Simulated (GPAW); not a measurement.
**Se K-edge XANES of YSe (Fm-3m)**

How does the Se K edge of YSe (Fm-3m) move when the bonds are compressed or stretched?

Program: GPAW 26.7.0. Level of theory: X-ray absorption from dipole matrix elements to empty bands, plane-wave PAW LDA. Results are calculated unless marked as measured.

### 1. The starting structure

It takes space group Fm-3m (No. 225, cubic). The conventional cell has a = 5.703 Å, b = 5.703 Å, c = 5.703 Å, α = 90.00°, β = 90.00°, γ = 90.00°. Nearest to Y lie 6 Se at 2.85 Å. Se has 6 Y at 2.85 Å nearest. Farther neighbours and most contacts between anions are not listed.

Coordinates:

```cif
data_structure
_symmetry_space_group_name_H-M 'P 1'
_symmetry_Int_Tables_number 1
_cell_length_a 4.0326
_cell_length_b 4.0326
_cell_length_c 4.0326
_cell_angle_alpha 60.000
_cell_angle_beta 60.000
_cell_angle_gamma 60.000
_cell_volume 46.37
loop_
_atom_site_label
_atom_site_type_symbol
_atom_site_fract_x
_atom_site_fract_y
_atom_site_fract_z
_atom_site_occupancy
Y1 Y 0.50000 0.50000 0.50000 1
Se2 Se 0.00000 0.00000 0.00000 1
```

### 2. Ground state of the crystal

A plain self-consistent run shows whether there is a gap, which decides the set-up of the core-hole run.

The input, scf.py:

```python
import numpy as np
from ase import Atoms
from ase.parallel import parprint, paropen
from gpaw import GPAW, PW, FermiDirac, Mixer, MixerDif, setup_paths
from gpaw.test import gen
setup_paths.insert(0, '.')
gen('Se', name='nch1s', xcname='LDA', corehole=(1, 0, 0), write_xml=True)
from gpaw.mpi import world
world.barrier()

atoms = Atoms('YSe',
    cell=[[0, 2.8515, 2.8515],
     [2.8515, 0, 2.8515],
     [2.8515, 2.8515, 0]],
    scaled_positions=[[0.5, 0.5, 0.5],
     [0, 0, 0]],
    pbc=True)
atoms.calc = calc = GPAW(legacy_gpaw=True, mode=PW(430, force_complex_dtype=True), xc='LDA', setups={1: 'nch1s'},
    kpts={'size': (8, 8, 8), 'gamma': True}, occupations=FermiDirac(0.05),
    charge=0, mixer=Mixer(0.1, 5, 50), maxiter=150,
    convergence={'density': 0.0001, 'eigenstates': 1e-6}, txt='scf.txt')
energy = atoms.get_potential_energy() + calc.get_reference_energy()
ef = calc.get_fermi_level()
out = dict(energy=energy, fermi=ef, forces=atoms.get_forces().tolist())
parprint(f'all-electron energy {energy:.4f} eV, Fermi level {ef:.4f} eV')
ev = np.array([[calc.get_eigenvalues(k, s) for k in range(len(calc.get_ibz_k_points()))] for s in range(calc.get_number_of_spins())])
out['homo'], out['lumo'], out['counts'] = ev[ev < ef].max(), ev[ev > ef].min(), sorted(set((ev < ef).sum((0, 2)).tolist()))
out['filled'] = (ev[:, 0] < ef).sum(1).tolist()
import json
with paropen('out.json', 'w') as f:
    json.dump(out, f)
```

Run with:

```
$ OMP_NUM_THREADS=1 mpirun -n 4 gpaw python scf.py
```

Numbers of over 12 decimals in the logs are rounded to 6 here.

Log:

```text
Input parameters:
  convergence: {density: 0.0001,
                eigenstates: 1e-06}
  kpts: {gamma: True,
         size: (8, 8, 8)}
  maxiter: 150
  mixer: {backend: pulay,
          beta: 0.1,
          method: separate,
          nmaxold: 5,
          weight: 50}
  mode: {ecut: 430.0,
         force_complex_dtype: True,
         name: pw}
  occupations: {fixmagmom: False,
                name: fermi-dirac,
                width: 0.05}
  setups: {1: nch1s}

Initialize ...

[... PAW data sets ...]

Reference energy: -158005.060058  # eV

Spin-paired calculation

[... convergence settings ...]
Symmetries present (total): 48
  [... symmetry matrices ...]

512 k-points: 8 x 8 x 8 Monkhorst-Pack grid + [1/16,1/16,1/16]
29 k-points in the irreducible part of the Brillouin zone
       k-points in crystal coordinates                weights
   0:     0.00000000    0.00000000    0.00000000          1/512
   1:     0.12500000    0.12500000    0.00000000          6/512
   2:     0.12500000    0.12500000    0.12500000          8/512
   3:     0.25000000    0.12500000    0.12500000         12/512
   4:     0.25000000    0.25000000    0.00000000          6/512
   5:     0.25000000    0.25000000    0.12500000         24/512
   6:     0.25000000    0.25000000    0.25000000          8/512
   7:     0.37500000    0.25000000   -0.37500000         24/512
   8:     0.37500000    0.25000000    0.12500000         24/512
   9:     0.37500000    0.25000000    0.25000000         24/512
          ...
  28:     0.50000000    0.50000000    0.50000000          4/512

Wave functions: Plane wave expansion
  Cutoff energy: 430.000 eV
  Number of coefficients (min, max): 923, 960
  Pulay-stress correction: 0.000000 eV/Ang^3 (de/decut=0.000000)
  Using FFTW library
  Wavefunction extrapolation:
    Improved wavefunction reuse through dual PAW basis

Occupation numbers: Fermi-Dirac:
  width: 0.0500  # eV

Eigensolver
   Davidson(niter=2)

Densities:
  Coarse grid: 20*20*20 grid
  Fine grid: 40*40*40 grid
  Total Charge: 0.000000

Density mixing:
  Method: separate
  Backend: pulay
  Linear mixing parameter: 0.1
  old densities: 5
  Width of damping distribution: 1.1
  Damping of long wavelength oscillations: 50

[... Hamiltonian set-up ...]
Number of atoms: 2
Number of atomic orbitals: 17
Number of bands in calculation: 15
Number of valence electrons: 17
Bands to converge: occupied

... initialized

Initializing position-dependent things.

Density initialized from atomic densities
Creating initial wave functions:
  15 bands from LCAO basis set

                Y

       Se

Atomic positions and initial magnetic moments

Positions:
   0 Y      2.851500    2.851500    2.851500    ( 0.0000,  0.0000,  0.0000)
   1 Se     0.000000    0.000000    0.000000    ( 0.0000,  0.0000,  0.0000)

Unit cell:
           periodic     x           y           z      points  spacing
  1. axis:    yes    0.000000    2.851500    2.851500    20     0.1646
  2. axis:    yes    2.851500    0.000000    2.851500    20     0.1646
  3. axis:    yes    2.851500    2.851500    0.000000    20     0.1646

  Lengths:   4.032630   4.032630   4.032630
  Angles:   60.000000  60.000000  60.000000

Effective grid spacing dv^(1/3) = 0.1796

iter:   1   -13.285904
iter:   2   -13.261809   -1.72  -1.37
iter:   3   -13.205689   -2.03  -1.43
iter:   4   -13.205115   -3.53  -1.75
iter:   5   -13.205503c  -3.22  -1.76
iter:   6   -13.204995c  -3.79  -2.51
iter:   7   -13.204802c  -4.55  -3.10
iter:   8   -13.204746c  -4.97  -3.05
iter:   9   -13.204749c  -5.78  -3.69
iter:  10   -13.204753c  -6.45c -3.66
iter:  11   -13.204749c  -6.92c -4.06c

Converged after 11 iterations.

Dipole moment: (-0.000000, -0.000000, -0.000000) |e|*Ang

Energy contributions relative to reference atoms: (reference = -158005.060058)

Kinetic:        +11.692940
Potential:      -10.416098
External:        +0.000000
XC:             -14.237210
Entropy (-ST):   -0.011854
Local:           -0.238455
SIC:             +0.000000
--------------------------
Free energy:    -13.210677
Extrapolated:   -13.204749

Showing only first 2 kpts
 Kpt  Band  Eigenvalues  Occupancy
  0     6      6.30697    2.00000
  0     7      6.30697    2.00000
  0     8      9.04417    1.97761
  0     9      9.04417    1.97761

  1     6      5.99378    2.00000
  1     7      5.99378    2.00000
  1     8      8.63801    1.99999
  1     9      9.82653    0.00003

Fermi level: 9.26821

No gap
No difference between direct/indirect transitions

Forces in eV/Ang:
  0 Y     0.00000   -0.00000    0.00000
  1 Se    0.00000    0.00000    0.00000
Scalar-relativistic atomic LDA calculation for Se (Selenium, Z=34)
Core hole in 1s state (1s occupation: 2.0)
600 radial gridpoints.
|------------------------------------------------|
|------------------------------------------------|
[... the atom generator's iteration count ...]

Energy contributions:
-------------------------
Kinetic:    +2473.673807
XC:           -84.568572
Potential:  -4815.191637
-------------------------
Total:      -2426.086403

state      eigenvalue         ekin         rmax
-----------------------------------------------
1s^2.0 :  -458.454063   585.610500        0.029
2s^2.0 :   -58.944272   113.958427        0.165
2p^6.0 :   -51.926385   111.024402        0.132
3s^2.0 :    -7.811225    26.858720        0.503
3p^6.0 :    -5.612216    24.321149        0.500
3d^10.0:    -1.962010    19.216000        0.451
4s^2.0 :    -0.642093     3.714776        1.502
4p^4.0 :    -0.244602     2.288913        1.798
-----------------------------------------------
(units: Bohr and Hartree)

Generating PAW setup
Kinetic energy of the core from tauc = 2487.595922
Cutoffs:
rc(s)=1.600
rc(p)=1.900
rc(d)=1.600
rc(vbar)=1.440
rc(comp)=1.600
rc(nct)=1.900

Kinetic energy of the core states: 2457.088603
Charge: 0.0
Core electrons: 28.0
Valence electrons: 6.0
Pseudo-core charge: 1.089569
Shape function alpha=3.906
Pseudo-electron charge 7.390631
state    eigenvalue         norm
--------------------------------
4s(2) :    -0.642093     1.095786
*s    :     0.357907
4p(4) :    -0.244602     1.027373
*p    :     0.755398
*d    :     0.000000
--------------------------------

Diagonalizing with gridspacing h=0.050

state   all-electron     PAW
-------------------------------
4s:      -0.642093    -0.642657
4p:      -0.244602    -0.244988
*d:                    0.040490
*f:                    0.073581
-------------------------------
all-electron energy -158018.2648 eV, Fermi level 9.2682 eV
```

Elapsed: 5.6 s, on 4 MPI ranks of Arm Neoverse V1, shared host; peak memory 0.16 GiB.

The mesh shows no gap, so the system is treated as a metal and the core electron is put at the Fermi level (neutral cell).

### 3. Supercell without a hole, the energy reference

The photon energy needs a difference of total energies, so the cell and mesh of the coming hole run are first run without a hole.

scf.py, as its differences from that of step 2:

```diff
@@ -10,11 +10,17 @@
 
-atoms = Atoms('YSe',
-    cell=[[0, 2.8515, 2.8515],
-     [2.8515, 0, 2.8515],
-     [2.8515, 2.8515, 0]],
+atoms = Atoms('Y4Se4',
+    cell=[[0, -5.703, 0],
+     [-5.703, 0, 0],
+     [0, 0, -5.703]],
     scaled_positions=[[0.5, 0.5, 0.5],
-     [0, 0, 0]],
+     [0, 0.5, 0],
+     [0.5, 0, 0],
+     [0, 0, 0.5],
+     [0, 0, 0],
+     [0.5, 0, 0.5],
+     [0, 0.5, 0.5],
+     [0.5, 0.5, 0]],
     pbc=True)
-atoms.calc = calc = GPAW(legacy_gpaw=True, mode=PW(430, force_complex_dtype=True), xc='LDA', setups={1: 'nch1s'},
-    kpts={'size': (8, 8, 8), 'gamma': True}, occupations=FermiDirac(0.05),
+atoms.calc = calc = GPAW(legacy_gpaw=True, mode=PW(430, force_complex_dtype=True), xc='LDA', setups={4: 'nch1s'},
+    kpts={'size': (5, 5, 5), 'gamma': True}, occupations=FermiDirac(0.1),
     charge=0, mixer=Mixer(0.1, 5, 50), maxiter=150,
```

Log:

```text
Input parameters:
  convergence: {density: 0.0001,
                eigenstates: 1e-06}
  kpts: {gamma: True,
         size: (5, 5, 5)}
  maxiter: 150
  mixer: {backend: pulay,
          beta: 0.1,
          method: separate,
          nmaxold: 5,
          weight: 50}
  mode: {ecut: 430.0,
         force_complex_dtype: True,
         name: pw}
  occupations: {fixmagmom: False,
                name: fermi-dirac,
[...]
4s(2) :    -0.642093     1.095786
*s    :     0.357907
4p(4) :    -0.244602     1.027373
*p    :     0.755398
*d    :     0.000000
--------------------------------

Diagonalizing with gridspacing h=0.050

state   all-electron     PAW
-------------------------------
4s:      -0.642093    -0.642657
4p:      -0.244602    -0.244988
*d:                    0.040490
*f:                    0.073581
-------------------------------
all-electron energy -632073.0325 eV, Fermi level 9.3750 eV
[key lines of the parts left out:]
Converged after 14 iterations.
Dipole moment: (0.000000, 0.000000, 0.000000) |e|*Ang
Free energy:    -52.872931
Fermi level: 9.37496
```

It took 14 s on 4 MPI ranks; peak memory 0.2 GiB.

Reference energy: -632073.032 eV with the cores included.

[end of part 1 of 3]

[Banner, clock and machine lines of the logs are left out without a mark of their own.]

[Logs are printed without paths, hosts, clocks, repeated set-up lines and the standing remarks that a program may print on its own settings, such as how far it seeks lower states.]

[Hosts, paths, dates, database ids (printed as entryN), source tags and the programs' standing remarks are cut or masked in the printed files.]

[Lists of maxima count a maximum above −3 eV only where it reaches 4 % of the highest in the window and stands out from its surroundings by 2 % of it (1.5 % where it reaches 55 %); shoulders and weaker maxima are passed over, and of the rest the first, up to two pre-edge ones and the few strongest are named.]
